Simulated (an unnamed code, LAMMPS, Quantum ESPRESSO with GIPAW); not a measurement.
# What 137Ba NMR sees in a model silicate glass

The model is a silicate glass of 30 atoms, Si5Ba3Li6O16, relaxed by DFT.

```
Si Ba Li O
1.0
     7.26777    0.25067    0.37732
     0.25067    7.26005    0.26596
     0.37732    0.26596    7.15400
Si Ba Li O
5 3 6 16
Cartesian
  1.6457 2.6886 2.4372
  0.6469 5.3625 2.5308
  0.6577 6.1665 6.6194
  5.4608 0.4577 3.4717
  3.9718 3.5600 7.1343
  4.8771 3.5755 3.3189
  7.2352 2.3075 7.4147
  3.4305 6.9493 1.3463
  5.8288 5.2848 6.4518
  3.0489 6.1563 5.0011
  0.8158 0.4407 3.7984
  2.8757 1.3241 5.1083
  5.1711 0.8648 5.7871
  1.9460 4.1806 4.9038
  1.6859 7.2424 5.9008
  2.3687 2.6511 3.8772
  3.6817 4.5936 5.8995
  0.9269 5.8651 1.0101
  1.9381 5.7075 3.4243
  0.3179 3.7282 2.5121
  7.8026 4.9243 6.3720
  5.0070 3.7753 0.6465
  6.4053 7.0128 7.1230
  3.9142 2.0163 6.5992
  5.0749 1.2066 2.0942
  4.3891 7.3072 4.5903
  1.1990 1.2395 1.9180
  6.3249 1.4745 4.4155
  6.5026 6.2531 3.4609
  2.5798 3.4478 1.3045
```

Atoms are numbered through the whole cell, in this order.

| atom | surroundings | mean bond (Å) |
| --- | --- | --- |
| Ba6 | Ba[8] | 2.856 |
| Ba7 | Ba[8] | 2.888 |
| Ba8 | Ba[7] | 2.833 |

**Question.** What NMR parameters does DFT with PBEsol give for these sites (GIPAW shieldings, PAW field gradients)?

σ_iso holds no macroscopic shape term. C_Q is for 137Ba.

| atom | σ_iso (ppm) | span (ppm) | C_Q (MHz) | η_Q |
| --- | --- | --- | --- | --- |
| Ba6 | 5066 | 211 | 48.5 | 0.90 |
| Ba7 | 4961 | 413 | -65.5 | 0.66 |
| Ba8 | 5090 | 261 | -105.6 | 0.25 |

A cell this small, quenched at 20 K/ps, samples local units but gives no reliable shares of them. Strain and the lack of motion tend to raise the couplings of tetrahedral and modifier sites above measured ones. Spin-orbit coupling is missing, which matters for the heavy atoms and their light neighbours. The k mesh (2×2×2, shifted) is coarse and was not converged for this cell.

Source: calculation with the unnamed code and Quantum ESPRESSO with GIPAW.

Wall times in the study that this comes from, which may hold more runs than are used here (PBEsol, Ba3Li6Si5O16, 30 atoms, k-mesh 2×2×2), on shared hosts:

| program | run | cutoff | hardware | wall time |
| --- | --- | --- | --- | --- |
| unnamed code | SCF and fields at the nuclei | 420 eV | 4 threads of Arm Neoverse V1 | 12 s |

Each time is that of one step. Some steps read the files of earlier runs, which need not all be listed here.

[Logs are printed without paths, hosts, clocks, repeated set-up lines and the standing remarks that a program may print on its own settings, such as how far it seeks lower states.]

[Hosts, paths, dates, database ids (printed as entryN), source tags and the programs' standing remarks are cut or masked in the printed files.]

[Where a shifted k mesh is named, it is that of the shielding runs; field gradients and relaxations by the unnamed code can have run on the unshifted mesh.]

[This study's Quantum ESPRESSO runs used a patched development version (8.0dev).]
